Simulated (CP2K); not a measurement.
# Near-edge X-ray absorption of vinyloxirane by TDDFT, part 3 of 3

Where do the core excitations of vinyloxirane lie (C K edge), and which settings decide that?

CP2K 2026.2; core excitations of vinyloxirane by linear-response TDDFT with core-valence separation.

So far. Step 4 (GW2X correction, C K edge): Against PBEh(45%) in aug-cc-pVDZ, the leading lines move by +6.14 eV (C1, to 286.99), +6.02 eV (C2, to 287.22), +6.06 eV (C3, to 290.60) and +6.22 eV (C4, to 290.56). Step 6 (Another basis, C K edge): Against PBEh(45%) in aug-cc-pVDZ, the leading lines move by -0.33 eV (C1, to 280.52), -0.27 eV (C2, to 280.93), -0.21 eV (C3, to 284.33) and -0.20 eV (C4, to 284.14); the strength of C1's goes from 0.0510 to 0.0530.

**7. Full TDDFT, C K edge**

Level of this step: core excitations by linear-response TDDFT with core-valence separation, all-electron GAPW, PBEh(45%) (CP2K).

Changed: the Tamm–Dancoff approximation dropped. The orbitals of the earlier run with this functional and basis are copied in, so most of the SCF is skipped.

The input, run.inp:

```
&GLOBAL
  PROJECT mol
  RUN_TYPE ENERGY
  PRINT_LEVEL LOW
  PREFERRED_DIAG_LIBRARY SCALAPACK
&END GLOBAL
&FORCE_EVAL
  &DFT
    BASIS_SET_FILE_NAME EMSL_BASIS_SETS
    POTENTIAL_FILE_NAME POTENTIAL
    AUTO_BASIS RI_XAS MEDIUM
    CHARGE 0
    &MGRID
      CUTOFF 300
      REL_CUTOFF 50
      NGRIDS 5
    &END MGRID
    &QS
      METHOD GAPW
    &END QS
    &POISSON
      PERIODIC NONE
      PSOLVER WAVELET
    &END POISSON
    &SCF
      SCF_GUESS RESTART
      EPS_SCF 1.0E-07
      MAX_SCF 60
    &END SCF
    &XC
      &XC_FUNCTIONAL
        &HYB_GGA_XC_PBEH
          _BETA 0.45
        &END HYB_GGA_XC_PBEH
      &END XC_FUNCTIONAL
      &HF
        FRACTION 0.45
        &MEMORY
          MAX_MEMORY 4800
        &END MEMORY
      &END HF
    &END XC
    &XAS_TDP
      &DONOR_STATES
        DEFINE_EXCITED BY_INDEX
        ATOM_LIST 1 2 3 4
        STATE_TYPES 1s 1s 1s 1s
        N_SEARCH 5
        LOCALIZE
      &END DONOR_STATES
      TAMM_DANCOFF F
      N_EXCITED 30
      GRID C 150 200
      &KERNEL
        RI_REGION 3
        &XC_FUNCTIONAL
          &HYB_GGA_XC_PBEH
            _BETA 0.45
          &END HYB_GGA_XC_PBEH
        &END XC_FUNCTIONAL
        &EXACT_EXCHANGE
          FRACTION 0.45
        &END EXACT_EXCHANGE
      &END KERNEL
    &END XAS_TDP
    &LOCALIZE
    &END LOCALIZE
  &END DFT
  &SUBSYS
    &CELL
      ABC 14 14 14
      PERIODIC NONE
    &END CELL
    &TOPOLOGY
      &CENTER_COORDINATES
      &END CENTER_COORDINATES
    &END TOPOLOGY
    &COORD
      C     1.704043    0.437918    0.254035
      C     0.883776   -0.514882   -0.201510
      C    -0.550905   -0.629527    0.155981
      C    -1.558963    0.359301   -0.298975
      O    -1.097124    0.351267    1.070411
      H     1.344974    1.197624    0.948965
      H     2.749244    0.474799   -0.049875
      H     1.255850   -1.287953   -0.880160
      H    -0.914001   -1.648403    0.335310
      H    -1.218705    1.211560   -0.893560
      H    -2.598187    0.048296   -0.440621
    &END COORD
    &KIND C
      BASIS_SET aug-cc-pVDZ
      POTENTIAL ALL
    &END KIND
    &KIND O
      BASIS_SET aug-cc-pVDZ
      POTENTIAL ALL
    &END KIND
    &KIND H
      BASIS_SET aug-cc-pVDZ
      POTENTIAL ALL
    &END KIND
  &END SUBSYS
&END FORCE_EVAL
```

Command:

```console
OMP_NUM_THREADS=2 cp2k.psmp -i run.inp -o run.out
```

Numbers of over 12 decimals in the logs are rounded to 6 here.

What it wrote:

```text
 [... SCF ...]
 Total energy:                                              -230.964281
 [...]
  # Start of calculations for donor state of type 1s for atom   2 of kind C
    The following localized MO(s) have been associated with the donor state(s)
    based on the overlap with the components of a minimal STO basis:
                                             Spin   MO index     overlap(sum)
                                                1          4          0.98545
[...]
Mulliken population analysis retricted to the associated MO(s) yields:
                                                  Spin  MO index     charge
                                                     1         3      0.991
    Calculations done:
    First singlet XAS excitation energy (eV):                284.339053
  !===========================================================================!
  !     End of TDDFPT driven X-rays absorption spectroscopy calculations      !
  !===========================================================================!
 ENERGY| Total FORCE_EVAL ( QS ) energy [hartree]           -230.964281
```

It took 26 s on 2 threads of Arm Neoverse V2, shared host; peak memory 1.9 GiB; 45 s of CPU time.

Against PBEh(45%) in aug-cc-pVDZ, the leading lines stay where they were.

**8. Scalar relativity, C K edge**

Changed: relativity from none to ZORA.

The input, run.inp:

```
&GLOBAL
  PROJECT mol
  RUN_TYPE ENERGY
  PRINT_LEVEL LOW
  PREFERRED_DIAG_LIBRARY SCALAPACK
&END GLOBAL
&FORCE_EVAL
  &DFT
    BASIS_SET_FILE_NAME EMSL_BASIS_SETS
    POTENTIAL_FILE_NAME POTENTIAL
    AUTO_BASIS RI_XAS MEDIUM
    CHARGE 0
    &MGRID
      CUTOFF 300
      REL_CUTOFF 50
      NGRIDS 5
    &END MGRID
    &QS
      METHOD GAPW
    &END QS
    &POISSON
      PERIODIC NONE
      PSOLVER WAVELET
    &END POISSON
    &SCF
      SCF_GUESS ATOMIC
      EPS_SCF 1.0E-07
      MAX_SCF 60
    &END SCF
    &RELATIVISTIC
      METHOD ZORA
      ZORA_TYPE MP
      TRANSFORMATION ATOM
    &END RELATIVISTIC
    &XC
      &XC_FUNCTIONAL
        &HYB_GGA_XC_PBEH
          _BETA 0.45
        &END HYB_GGA_XC_PBEH
      &END XC_FUNCTIONAL
      &HF
        FRACTION 0.45
        &MEMORY
          MAX_MEMORY 4800
        &END MEMORY
      &END HF
    &END XC
    &XAS_TDP
      &DONOR_STATES
        DEFINE_EXCITED BY_INDEX
        ATOM_LIST 1 2 3 4
        STATE_TYPES 1s 1s 1s 1s
        N_SEARCH 5
        LOCALIZE
      &END DONOR_STATES
      TAMM_DANCOFF T
      N_EXCITED 30
      GRID C 150 200
      &KERNEL
        RI_REGION 3
        &XC_FUNCTIONAL
          &HYB_GGA_XC_PBEH
            _BETA 0.45
          &END HYB_GGA_XC_PBEH
        &END XC_FUNCTIONAL
        &EXACT_EXCHANGE
          FRACTION 0.45
        &END EXACT_EXCHANGE
      &END KERNEL
    &END XAS_TDP
    &LOCALIZE
    &END LOCALIZE
  &END DFT
  &SUBSYS
    &CELL
      ABC 14 14 14
      PERIODIC NONE
    &END CELL
    &TOPOLOGY
      &CENTER_COORDINATES
      &END CENTER_COORDINATES
    &END TOPOLOGY
    &COORD
      C     1.704043    0.437918    0.254035
      C     0.883776   -0.514882   -0.201510
      C    -0.550905   -0.629527    0.155981
      C    -1.558963    0.359301   -0.298975
      O    -1.097124    0.351267    1.070411
      H     1.344974    1.197624    0.948965
      H     2.749244    0.474799   -0.049875
      H     1.255850   -1.287953   -0.880160
      H    -0.914001   -1.648403    0.335310
      H    -1.218705    1.211560   -0.893560
      H    -2.598187    0.048296   -0.440621
    &END COORD
    &KIND C
      BASIS_SET aug-cc-pVDZ
      POTENTIAL ALL
    &END KIND
    &KIND O
      BASIS_SET aug-cc-pVDZ
      POTENTIAL ALL
    &END KIND
    &KIND H
      BASIS_SET aug-cc-pVDZ
      POTENTIAL ALL
    &END KIND
  &END SUBSYS
&END FORCE_EVAL
```

What it wrote:

```text
 [... SCF ...]
 Total energy:                                              -231.118604
 [...]
  # Start of calculations for donor state of type 1s for atom   2 of kind C
    The following localized MO(s) have been associated with the donor state(s)
    based on the overlap with the components of a minimal STO basis:
                                             Spin   MO index     overlap(sum)
                                                1          4          0.97510
[...]
Mulliken population analysis retricted to the associated MO(s) yields:
                                                  Spin  MO index     charge
                                                     1         3      0.985
    Calculations done:
    First singlet XAS excitation energy (eV):                284.641123
  !===========================================================================!
  !     End of TDDFPT driven X-rays absorption spectroscopy calculations      !
  !===========================================================================!
 ENERGY| Total FORCE_EVAL ( QS ) energy [hartree]           -231.118604
```

Wall time 67 s (2 threads); peak memory 2 GiB.

Against PBEh(45%) in aug-cc-pVDZ, the leading lines move by +0.29 eV (C1, to 281.14), +0.28 eV (C2, to 281.48), +0.29 eV (C3, to 284.83) and +0.30 eV (C4, to 284.64).

**9. The C K edge level by level**

```csv
level,exact exchange (%),C1 (eV),C2 (eV),C3 (eV),C4 (eV)
PBE,0,268.25,268.60,272.33*,269.69
PBEh(45%),45,280.85,281.20,284.54,284.34
PBEh(45%) + GW2X,45,286.99,287.22,290.60,290.56
```

Leading lines; a star marks one with a weaker line over the strength cut below it.

**10. Results**

- C 1s ionisation energy, PBEh(45%) + GW2X: C1 292.05, C2 292.29, C3 293.73 and C4 293.67 eV
- C K edge, leading lines, PBEh(45%) + GW2X: C1 286.99 eV, C2 287.22 eV, C3 290.60 eV and C4 290.56 eV

**Reading.** ZORA raises the C K line by 0.29 eV in this basis. At the C K edge the leading line of C1 moves from 268.2 eV (PBE) to 280.9 eV (PBEh(45%)); with GW2X it lies at 287.0 eV (PBEh(45%)). At PBEh(45%) + GW2X the leading lines run from C1 (bonded to C and 2 H) to C3 (bonded to 2 C, O and H) over 3.61 eV. Lines are vertical, at one geometry, with no vibrational structure. GW2X ionisation energies and lines can be off by 1 to 2 eV either way, and a good line position may hide errors that cancel. These values hold no scalar relativity, about 0.1 eV for C 1s. Rydberg lines, and the discretised continuum above threshold, depend on the basis and the box.

[Banner, clock and machine lines of the logs are left out without a mark of their own.]

[Logs are printed without paths, hosts, clocks, repeated set-up lines and the standing remarks that a program may print on its own settings, such as how far it seeks lower states.]

[Hosts, paths, dates, database ids (printed as entryN), source tags and the programs' standing remarks are cut or masked in the printed files.]
